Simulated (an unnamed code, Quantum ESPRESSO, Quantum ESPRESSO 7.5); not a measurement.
# Band edges of 1T-GeI2, 1 layer under strain

Aim: band edges, gap and stiffness of 1T-GeI2, 1 layer under biaxial strain.

Method: plane-wave DFT, PBE, GBRV ultrasoft pseudopotentials (geometry by the unnamed code with PAW datasets; geometry under PBE), in Quantum ESPRESSO 7.5.

**1. Starting point**

The cell holds 3 atoms: 2 I and 1 Ge. Its edges and angles: a = 4.330 Å, b = 4.330 Å, c = 16.789 Å, α = 90.0°, β = 90.0°, γ = 120.0°. It derives from GeI2. Vacuum lies along c.

This sheet is a model structure: its symmetry is held, and its stability is not tested here.

**2. Relaxation with the unnamed code**

The geometry comes first, from a plane-wave PAW code, so that the later runs on this slab share one structure.

Input file input.yaml:

```yaml
crystal:
  lattice:
    - [4.33, 0.0, 0.0]
    - [-2.165, 3.7498899984, 0.0]
    - [0.0, 0.0, 16.788854382]
  atoms:
    - { symbol: I, position: [0.6666666667, 0.3333333333, 0.446724942] }
    - { symbol: Ge, position: [0.0, 0.0, 0.5] }
    - { symbol: I, position: [0.3333333333, 0.6666666667, 0.553275058] }
kpoints:
  mp_grid: { grid: [6, 6, 1] }
hamiltonian:
  xc: pbe
scf:
  occupations: { method: fermi_dirac, width: 0.05 }
  convergence: { dr2_threshold: 1.0e-08 }
efield:
  axis: 3
  dipole_correction: true
  ramp_position: 0.97
  ramp_width: 0.04
relax:
  f_tol: 0.01
  cell: { fix: [c, alpha, beta] }
output:
  write_potential: true
  write_density: true
  volumetric_format: npy
```

On the command line:

```bash
$ dft run input.yaml --threads 4 --pin off --max-ram 8192MiB --backend cpu --events-out ev --progress --plain --runs-dir out
```

Numbers of over 12 decimals in the logs are rounded to 6 here.

What it wrote:

```text
Warning: relax.cell: scf.convergence.dr2_threshold = 1e-8 eV is looser than the 3e-10 eV advised for a relaxation that steers and ends on the stress (1e-10 eV for each atom of the cell: 3). What an SCF threshold leaves in a stress goes as its square root, and in the free energy as the threshold itself, and one threshold admits the most on a small cell: [figures from the program's tests cut] Set scf.convergence.dr2_threshold to 3e-10 eV or tighter. The threshold is an SCF's pass mark: one that does not reach it within its budget of iterations ends unconverged, or closes short of it on a stop that the run arms, and scf.convergence.dr2_threshold's page says what that costs each kind of run
Engine: dft, aarch64-unknown-linux-gnu
Pseudopotentials: kind: paw
Pseudopotential: I, paw, valence charge 17, recommended cutoff 420 eV (normal), I.paw
Pseudopotential: Ge, paw, valence charge 14, recommended cutoff 420 eV (normal), Ge.paw
Functional definition: PBE
  parameter kappa = 0.804
  parameter beta = 0.066725
  exchange = pbe_x(kappa = kappa, mu = beta*pi^2/3)
  correlation = pbe_c(beta = beta)
Crystal: 3 atoms, lattice volume = 272.601 Å³
Basis set: ecut = 420 eV, 5343 PW (Γ), exchange–correlation on 60×60×240 points (8 copies of the dense FFT grid, shifted against one another)
Bands: 29, of which v1, the nominal top of the filled ones, is band 24 counted from 1 (23 counted from 0)
Symmetry: 6 space group operations
k-points: 7 of 36 (time reversal used)
Non-local potential: I, projectors of the file, l = 0: 2, l = 1: 2, l = 2: 2, l = 3: 2
Non-local potential: Ge, projectors of the file, l = 0: 2, l = 1: 2, l = 2: 3, l = 3: 1
PAW form: soft (Blöchl's): semilocal exchange-correlation on the pseudo side does not see the compensation charge
PAW one-centre angular grid: I, 590 points (default); XC on 64 Gauss nodes
PAW one-centre angular grid: Ge, 590 points (default); XC on 64 Gauss nodes
Initial density: superposition of atomic densities (neutral atoms: chi_scale 0, normalization atom), corrected by the library's trained network
Initial wavefunctions: pseudopotential atomic-orbital guess
Functional: x = pbe(κ = 0.804, μ = 0.219515), c = pbe(β = 0.066725)
SCF iter   1: F=—  HF=-19318.012038 eV  |F-HF|=—  |Δ(HF+E_count)|=         —  Δρ=2.19e-3  dr2=1.31e-2  ethr=1.77e-3  p=0.000 e·Å  D=1.99e-5 V/Å  ΔV_dip=-0.00 eV  dr2_dipole=4.74e-7  V_vac-E_F(+/−)=3.98/3.98 eV  ⟨swp⟩=9.7  Hψ=1091  notcnv=0
efield: sawtooth ramp at fractional position 0.9700 (set: `efield.ramp_position`, or a place that a band, a saddle search or an elastic batch's reference lends), width 0.0400; the density the first Hamiltonian is built on has a dipole p = 0.000 e·Å; the dipole correction subtracts the counter field D = 1.99e-5 V/Å, which shifts the + side's vacuum level by -0.00 eV against the − side's; the planar-averaged density in the ramp window peaks in size at 7.6e-6 e/Å³
preconditioner: auto → Resta (q_TF=auto, 2.043 Å⁻¹)  ε∞=1.9  [insulator: Δε(μ)=0.892 eV  Ē_g=10.234 eV  σ=0.050 eV  W_gap=1.00  n_scr=52 (ndim 8)  ℏωp=9.5 eV  f_vac=0.678  D(μ)=0.00/eV (n_scr^D=0)  ε∞_Penn≈1.9  vacuum switching on, ρ_ref=7.6e-3 e/Å³]
SCF iter   2: F=—  HF=-19318.008824 eV  |F-HF|=—  |Δ(HF+E_count)|=   3.21e-3  Δρ=1.17e-3  dr2=2.80e-3  ethr=2.72e-5  p=-0.000 e·Å  D=-2.08e-4 V/Å  ΔV_dip=0.00 eV  dr2_dipole=1.45e-6  V_vac-E_F(+/−)=3.97/3.97 eV  ⟨swp⟩=2.0  Hψ=449  notcnv=0  defer=3
SCF iter   3: F=—  HF=-19318.009756 eV  |F-HF|=—  |Δ(HF+E_count)|=   9.32e-4  Δρ=3.21e-4  dr2=3.72e-4  ethr=5.83e-6  p=0.001 e·Å  D=5.82e-4 V/Å  ΔV_dip=-0.01 eV  dr2_dipole=1.33e-5  V_vac-E_F(+/−)=3.95/3.96 eV  ⟨swp⟩=3.0  Hψ=375  notcnv=0  defer=3
SCF iter   4: F=—  HF=-19318.009835 eV  |F-HF|=—  |Δ(HF+E_count)|=   7.88e-5  Δρ=1.25e-4  dr2=1.01e-4  ethr=7.76e-7  p=-0.001 e·Å  D=-6.96e-4 V/Å  ΔV_dip=0.01 eV  dr2_dipole=1.94e-5  V_vac-E_F(+/−)=3.96/3.95 eV  ⟨swp⟩=3.7  Hψ=488  notcnv=0  defer=3
SCF iter   5: F=—  HF=-19318.009850 eV  |F-HF|=—  |Δ(HF+E_count)|=   1.48e-5  Δρ=7.57e-5  dr2=7.07e-5  ethr=2.11e-7  p=0.001 e·Å  D=6.42e-4 V/Å  ΔV_dip=-0.01 eV  dr2_dipole=1.62e-5  V_vac-E_F(+/−)=3.95/3.96 eV  ⟨swp⟩=3.3  Hψ=404  notcnv=0  defer=3
SCF iter   6: F=—  HF=-19318.009828 eV  |F-HF|=—  |Δ(HF+E_count)|=   2.13e-5  Δρ=3.37e-5  dr2=9.34e-6  ethr=1.47e-7  p=0.000 e·Å  D=2.18e-4 V/Å  ΔV_dip=-0.00 eV  dr2_dipole=1.78e-6  V_vac-E_F(+/−)=3.96/3.96 eV  ⟨swp⟩=2.0  Hψ=223  notcnv=0  defer=3
SCF iter   7: F=—  HF=-19318.009888 eV  |F-HF|=—  |Δ(HF+E_count)|=   5.95e-5  Δρ=8.36e-6  dr2=6.33e-7  ethr=1.95e-8  p=0.000 e·Å  D=5.94e-5 V/Å  ΔV_dip=-0.00 eV  dr2_dipole=1.19e-7  V_vac-E_F(+/−)=3.96/3.96 eV  ⟨swp⟩=2.3  Hψ=255  notcnv=0  defer=3
SCF iter   8: F=—  HF=-19318.009888 eV  |F-HF|=—  |Δ(HF+E_count)|=   1.39e-7  Δρ=1.93e-6  dr2=2.31e-8  ethr=1.32e-9  p=0.000 e·Å  D=1.16e-5 V/Å  ΔV_dip=-0.00 eV  dr2_dipole=2.22e-9  V_vac-E_F(+/−)=3.96/3.96 eV  ⟨swp⟩=2.3  Hψ=276  notcnv=0  defer=3
SCF iter   9: F=-19318.009888 eV  HF=-19318.009888 eV  |F-HF|=2.44e-9  |Δ(HF+E_count)|=   9.85e-9  Δρ=4.06e-7  dr2=4.34e-10  ethr=2.08e-11  p=0.000 e·Å  D=4.10e-6 V/Å  ΔV_dip=-0.00 eV  dr2_dipole=1.81e-11  V_vac-E_F(+/−)=3.96/3.96 eV  ⟨swp⟩=10.0  Hψ=1324  notcnv=0
SCF 1 converged in 9 iterations: F = -19318.009888 eV  dr2 = 4.34e-10
  greatest PAW one-centre occupation: 0.999 electrons in one spin orbital (limit 2), on the I atom at site 2 (counted from 0), in its partial waves of l = 2
relax step   1: F+E_penalty+E_count = -19318.00988807 eV  Δ(F+E_penalty+E_count) = +0.000e0 eV  max|allowed force component| = 5.021e0 eV/Å  Δτ_max = 0.0000 Å  P = +8.616 GPa  Ω = 272.601 Å³  fix = [c, alpha, beta]  reactions: c +5.279 GPa  (9 SCF iters, accepted)
Crystal: 3 atoms, lattice volume = 281.056 Å³
Basis set: ecut = 420 eV, 5547 PW (Γ), exchange–correlation on 60×60×240 points (8 copies of the dense FFT grid, shifted against one another)
Initial density: handed on by an earlier stage of this run
Initial wavefunctions: those handed on with the density
iter 1 solved again at ethr=1.30e-4 eV; its pass at ethr=3.10e-3 eV (dr2=6.25e-2 eV) is discarded
SCF iter   1: F=—  HF=-19320.029113 eV  |F-HF|=—  |Δ(HF+E_count)|=         —  Δρ=3.24e-3  dr2=6.44e-2  ethr=1.30e-4  p=-0.000 e·Å  D=-1.06e-5 V/Å  ΔV_dip=0.00 eV  dr2_dipole=6.14e-11  V_vac-E_F(+/−)=4.53/4.53 eV  ⟨swp⟩=2.0  Hψ=1295  notcnv=0
[...]
relax step   3: F+E_penalty+E_count = -19321.08879713 eV  Δ(F+E_penalty+E_count) = -1.077e0 eV  max|allowed force component| = 1.916e0 eV/Å  Δτ_max = 0.1948 Å  P = +2.500 GPa  Ω = 284.549 Å³  energy of the carried Pulay correction = -6.284e-4 eV  fix = [c, alpha, beta]  reactions: c +2.774 GPa  (9 SCF iters, accepted)
[...]
relax step   4: F+E_penalty+E_count = -19321.63254347 eV  Δ(F+E_penalty+E_count) = -5.437e-1 eV  max|allowed force component| = 8.878e-1 eV/Å  Δτ_max = 0.1948 Å  P = +0.956 GPa  Ω = 284.910 Å³  energy of the carried Pulay correction = -6.470e-4 eV  fix = [c, alpha, beta]  reactions: c +1.479 GPa  (9 SCF iters, accepted)
[...]
relax step   5: F+E_penalty+E_count = -19321.82256633 eV  Δ(F+E_penalty+E_count) = -1.900e-1 eV  max|allowed force component| = 1.735e-1 eV/Å  Δτ_max = 0.2000 Å  P = +0.128 GPa  Ω = 275.067 Å³  energy of the carried Pulay correction = -1.320e-4 eV  fix = [c, alpha, beta]  reactions: c +0.341 GPa  (9 SCF iters, accepted)
[...]
relax step   6: F+E_penalty+E_count = -19321.83352325 eV  Δ(F+E_penalty+E_count) = -1.096e-2 eV  max|allowed force component| = 7.948e-3 eV/Å  Δτ_max = 0.0623 Å  P = -0.035 GPa  Ω = 270.217 Å³  energy of the carried Pulay correction = +1.287e-4 eV  fix = [c, alpha, beta]  reactions: c -0.015 GPa  (9 SCF iters, accepted)
Initial wavefunctions: pseudopotential atomic-orbital guess (no wavefunctions were taken with the density)
iter 1 solved again at ethr=1.16e-6 eV; its pass at ethr=3.10e-3 eV (dr2=5.55e-4 eV) is discarded
SCF iter   1: F=—  HF=-19321.833517 eV  |F-HF|=—  |Δ(HF+E_count)|=         —  Δρ=7.00e-6  dr2=5.22e-8  ethr=1.16e-6  p=0.000 e·Å  D=3.70e-6 V/Å  ΔV_dip=-0.00 eV  dr2_dipole=2.30e-10  V_vac-E_F(+/−)=4.90/4.90 eV  ⟨swp⟩=3.0  Hψ=1508  notcnv=0
efield: sawtooth ramp at fractional position 0.9700 (set: `efield.ramp_position`, or a place that a band, a saddle search or an elastic batch's reference lends), width 0.0400; the density the first Hamiltonian is built on has a dipole p = 0.000 e·Å; the dipole correction subtracts the counter field D = 3.70e-6 V/Å, which shifts the + side's vacuum level by -0.00 eV against the − side's; the planar-averaged density in the ramp window peaks in size at 1.4e-6 e/Å³
eigensolver tolerance schedule: the retry pair's looser diagonalisation over-reported the residual by 10624.13 of it (diagonalisation noise at an unbounded share of the residual, at the tolerance the schedule requests for it); recorded, not acted on — ethr = c·dr2/N_el stays at c = 1.0e-1
preconditioner: auto → Resta (q_TF=auto, 2.046 Å⁻¹)  ε∞=2.1  [insulator: Δε(μ)=2.124 eV  Ē_g=9.018 eV  σ=0.050 eV  W_gap=1.00  n_scr=52 (ndim 8)  ℏωp=9.6 eV  f_vac=0.594  D(μ)=0.00/eV (n_scr^D=0)  ε∞_Penn≈2.1  vacuum switching on, ρ_ref=5.9e-3 e/Å³]
SCF iter   2: F=—  HF=-19321.833424 eV  |F-HF|=—  |Δ(HF+E_count)|=   9.34e-5  Δρ=4.76e-6  dr2=2.89e-8  ethr=1.09e-10  p=-0.000 e·Å  D=-5.34e-7 V/Å  ΔV_dip=0.00 eV  dr2_dipole=4.15e-10  V_vac-E_F(+/−)=4.90/4.90 eV  ⟨swp⟩=3.1  Hψ=470  notcnv=0
SCF iter   3: F=—  HF=-19321.833424 eV  |F-HF|=—  |Δ(HF+E_count)|=   4.67e-8  Δρ=2.56e-6  dr2=5.45e-9  ethr=2.08e-11  p=0.000 e·Å  D=2.15e-6 V/Å  ΔV_dip=-0.00 eV  dr2_dipole=4.50e-12  V_vac-E_F(+/−)=4.90/4.90 eV  ⟨swp⟩=9.6  Hψ=1398  notcnv=0
SCF iter   4: F=—  HF=-19321.833424 eV  |F-HF|=—  |Δ(HF+E_count)|=   1.08e-8  Δρ=9.71e-7  dr2=1.23e-8  ethr=1.13e-11  p=-0.000 e·Å  D=-6.03e-6 V/Å  ΔV_dip=0.00 eV  dr2_dipole=4.19e-9  V_vac-E_F(+/−)=4.90/4.90 eV  ⟨swp⟩=8.1  Hψ=1202  notcnv=0
SCF iter   5: F=-19321.833424 eV  HF=-19321.833424 eV  |F-HF|=1.67e-9  |Δ(HF+E_count)|=   2.05e-9  Δρ=5.21e-7  dr2=8.84e-10  ethr=1.13e-11  p=0.000 e·Å  D=3.53e-6 V/Å  ΔV_dip=-0.00 eV  dr2_dipole=2.04e-10  V_vac-E_F(+/−)=4.90/4.90 eV  ⟨swp⟩=6.0  Hψ=1118  notcnv=0
SCF 7 converged in 5 iterations: F = -19321.833424 eV  dr2 = 8.84e-10
relax step   7: F+E_penalty+E_count = -19321.83342374 eV  Δ(F+E_penalty+E_count) = +9.952e-5 eV  max|allowed force component| = 7.943e-3 eV/Å  Δτ_max = 0.0000 Å  P = -0.036 GPa  Ω = 270.217 Å³  fix = [c, alpha, beta]  reactions: c -0.016 GPa  stress off target by 4.61e-2 GPa on what of the cell is left free  SCF on the basis re-selected at this cell (its energy is not comparable with the rows above)  (5 SCF iters)
basis re-selected at this cell: Δ(F+E_penalty+E_count) = +9.952e-5 eV, ΔP = -0.002 GPa vs the last step (what re-selecting the basis moved, of the pressure what is left beyond the Pulay correction that the steps carried, after the strain that the cell walked since its last selection, with what the two solves' SCF thresholds leave and, on support functions, any second-order correction that the steps lacked; it is no m [...]
WARN: The output density's exchange-correlation potential varies sharply where the density is thin. Do not read a vacuum level from v_tot or v_xc, or from such a field of the output density. On a cell that repeats whose density bears no net charge and no dipole along the vacuum's axis use v_es (v_loc + v_h of the components); under efield.dipole_correction with no amplitude use v_es + v_field, which holds any externa [...]
SCF converged after 5 iterations
Free energy (F): -19321.833424 eV
Harris-Foulkes:  -19321.833424 eV  (|F-HF|=1.67e-9)
Internal energy: -19321.833424 eV  (E = F + TS)
E sigma→0 (E₀):  -19321.833424 eV
Fermi energy:    -0.357168 eV
Dipole field:    D = -0.000013 V/Å  (p = -0.000019 e·Å, saw-weighted, corrected)
Work function:   Φ+ = 4.8985 eV   Φ− = 4.8982 eV
Levels:          The Fermi level and band energies are counted from a zero that moves with the ramp; work functions are not
--- Per-component energies (eV) ---
  E_band       = -1272.913828
  E_kinetic    = 484.211721
  E_local      = -23141.574709  (includes V_loc(G=0)·N_el)
  E_nonlocal   = 229.859318
  E_hartree    = 11302.569876
  E_xc         = -330.040830
  E_vxc        = -319.153408  (∫ρ·V_xc dr)
  E_paw        = -11644.390705  (= ΣΔE_a)
  E_vpaw       = -1131.398112  (= ΣTr[D̂ρ^β])
  E_aug_tail   = 0.000287  (compensation charges beyond the density's cutoff)
  E_efield     = 0.000000  (sawtooth field / dipole correction)
  E_vefield    = 0.000105  (∫n·V_field dr)
  E_ewald      = 3777.531618
  E_smearing   = -0.000000  (= −TS)
  E_closure    = 0.000000  (closes the sum)
  Σ components = -19321.833424   (vs F -19321.833424, Δ=0.00e0)
--- Forces (eV/Å), atoms counted from 1 ---
  atom   1  I      0.00000000    -0.00000000     0.00794258
  atom   2  Ge    -0.00000000    -0.00000000    -0.00004846
  atom   3  I      0.00000000     0.00000000    -0.00789459
  max |Σ_I F_I| component: 4.65e-7 eV/Å
--- Stress (GPa, compression-positive) ---
       -0.046088       0.000000       0.000000
        0.000000      -0.046088      -0.000000
        0.000000      -0.000000      -0.016297
  P = ⅓ Tr σ = -0.0362 GPa (-0.362 kbar)
--- Band table (eV; the first three rows and the last of 7) ---
  k-point 0: bands = [... 20 lower, -2.4662, -2.2299, -2.2299, -2.0020, 0.6486, 1.2992, 1.2992, 3.8694, ... 1 higher]
  k-point 1: bands = [... 20 lower, -2.9113, -2.7118, -2.1552, -1.4749, 1.0897, 1.6007, 1.7401, 4.2528, ... 1 higher]
  k-point 2: bands = [... 20 lower, -3.4192, -2.6111, -2.2910, -1.9715, 1.4512, 2.0273, 2.3745, 4.1876, ... 1 higher]
  k-point 6: bands = [... 20 lower, -4.2634, -2.6838, -2.6838, -1.6727, 2.2048, 2.2048, 2.6096, 5.6930, ... 1 higher]
--- Relaxed structure (6 steps of the walk, 6 accepted, 1 SCFs on fresh bases) ---
  F+E_penalty+E_count = -19321.83342374 eV   max|allowed force component| = 7.943e-3 eV/Å   (the final SCF, on the basis selected at the relaxed cell)
  cell:  # Å, volume = 270.2173 Å³
    - [4.311027, -7.021440000715303e-19, 0]
    - [-2.155513, 3.733459, 0]
    - [0, 0, 16.788854382]
  atoms:
    - { symbol: I, position: [0.666667, 0.333333, 0.396285] }
    - { symbol: Ge, position: [0, 0, 0.500000] }
    - { symbol: I, position: [0.333333, 0.666667, 0.603715] }
```

Run time: 8.5 s. Hardware: 4 threads of Arm Neoverse V2, shared host; peak memory 0.56 GiB; 31 s of CPU time.

Step by step:

| step | energy less that of the first step (eV) | largest force component (eV/Å) | pressure (GPa) | volume (Å³) |
| --- | --- | --- | --- | --- |
| 1 | 0.0000 | 5.0207 | 8.62 | 272.60 |
| 2 | -2.0017 | 3.2370 | 4.80 | 281.06 |
| 3 | -3.0789 | 1.9164 | 2.50 | 284.55 |
| 4 | -3.6227 | 0.8878 | 0.96 | 284.91 |
| 5 | -3.8127 | 0.1735 | 0.13 | 275.07 |
| 6 | -3.8236 | 0.0079 | -0.03 | 270.22 |
| 7* | -3.8235 | 0.0079 | -0.04 | 270.22 |

Relaxation steps marked * repeat the geometry before them on a plane-wave basis chosen anew for their cell, so energy and pressure can jump there.

| cell as run | before | after | change |
| --- | --- | --- | --- |
| a (Å) | 4.330 | 4.311 | -0.4 % |
| b (Å) | 4.330 | 4.311 | -0.4 % |

The atoms that moved most (Å, along periodic axes as changes of fractional coordinates times the final cell, across vacuum about the mean position):

| atom | dx | dy | dz | length |
| --- | --- | --- | --- | --- |
| I1 | 0.000 | 0.000 | -0.847 | 0.847 |
| I3 | 0.000 | 0.000 | 0.847 | 0.847 |

The relaxed structure:

```cif
data_structure
_symmetry_space_group_name_H-M 'P 1'
_symmetry_Int_Tables_number 1
_cell_length_a 4.3110
_cell_length_b 4.3110
_cell_length_c 16.7889
_cell_angle_alpha 90.000
_cell_angle_beta 90.000
_cell_angle_gamma 120.000
_cell_volume 270.22
loop_
_atom_site_label
_atom_site_type_symbol
_atom_site_fract_x
_atom_site_fract_y
_atom_site_fract_z
_atom_site_occupancy
I1 I 0.66667 0.33333 0.39628 1
Ge2 Ge 0.00000 0.00000 0.50000 1
I3 I 0.33333 0.66667 0.60372 1
```

Read from the output:

- free energy: -19321.8334 eV
- Fermi energy: -0.3572 eV
- gap by band count: 2.124 eV
- symmetry operations: 6
- dipole along the normal: -1.94e-5 e·Å
- vacuum level at the upper face over a Fermi level inside the gap: 4.898 eV
- vacuum level at the lower face over a Fermi level inside the gap: 4.898 eV

(Part 1 of 2 ends here.)

[Logs are printed without paths, hosts, clocks, repeated set-up lines and the standing remarks that a program may print on its own settings, such as how far it seeks lower states.]

[Hosts, paths, dates, database ids (printed as entryN), source tags and the programs' standing remarks are cut or masked in the printed files.]

[Maps of the electrostatic potential energy from the unnamed code leave out the sawtooth potential of an applied field or a dipole correction, so their vacuum need not be flat; planar profiles and work functions include it.]
